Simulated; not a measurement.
## 2H-TiI2 bilayer (2H stacking) in a perpendicular field

The cell holds 6 atoms: 4 I and 2 Ti. Cell: a = 3.696 Å, b = 3.696 Å, c = 28.664 Å, α = 90.0°, β = 90.0°, γ = 120.0°. Regions: layer 1: 2H-TiI2, 3 atoms (2 I and 1 Ti); layer 2: 2H-TiI2, 3 atoms (2 I and 1 Ti). Vacuum lies along c.

```xyz
6
Lattice="3.6961 0.0000 0.0000 -1.8480 3.2009 0.0000 0.0000 0.0000 28.6639" Properties=species:S:1:pos:R:3
I     0.0000    2.1339    9.0000
Ti    0.0000    0.0000   10.8100
I     0.0000    2.1339   12.6165
I     0.0000    0.0000   16.0474
Ti    0.0000    2.1339   17.8539
I     0.0000    0.0000   19.6639
```

```yaml
method: plane-wave DFT, PBE-D3(BJ), built-in PAW (and 3 further levels or steps)
program: unnamed code
settings_of_one_run: cutoff 420 eV, 12×12×1 k-mesh, smearing width 0.02585 eV, 2 layers, stack 2H-TiI2 bilayer (2H stacking), PAW set soft 2
cost: 11 runs, 7.1 min in all on 4 threads of Intel Xeon Platinum 8488C (Sapphire Rapids), shared host (the runs of this entry)
notes: The program’s warnings: xc potential rough in thin density. Semilocal functionals give gaps that are too small, and excitons are not included. The field series itself is without spin-orbit coupling.
gap_without_field: 0.536 eV
ionisation_energy_upper_face: 3.58 eV
electron_affinity_upper_face: 3.04 eV
equivalent_conductor_thickness_atoms_held: 12.0 Å
```

The induced dipole equals that of a perfect conductor 11.98 Å thick, while the outer atoms lie 10.66 Å apart; an out-of-plane ε follows only once a thickness t is chosen, by 1 − 1/ε = 11.98 Å / t. The gap goes from 0.54 eV to 0.39 eV at -0.25 V/Å.

[Logs are printed without paths, hosts, clocks, repeated set-up lines and the standing remarks that a program may print on its own settings, such as how far it seeks lower states.]

[Hosts, paths, dates, database ids (printed as entryN), source tags and the programs' standing remarks are cut or masked in the printed files.]

[Maps of the electrostatic potential energy from the program leave out the sawtooth potential of an applied field or a dipole correction, so their vacuum need not be flat; planar profiles and work functions include it.]
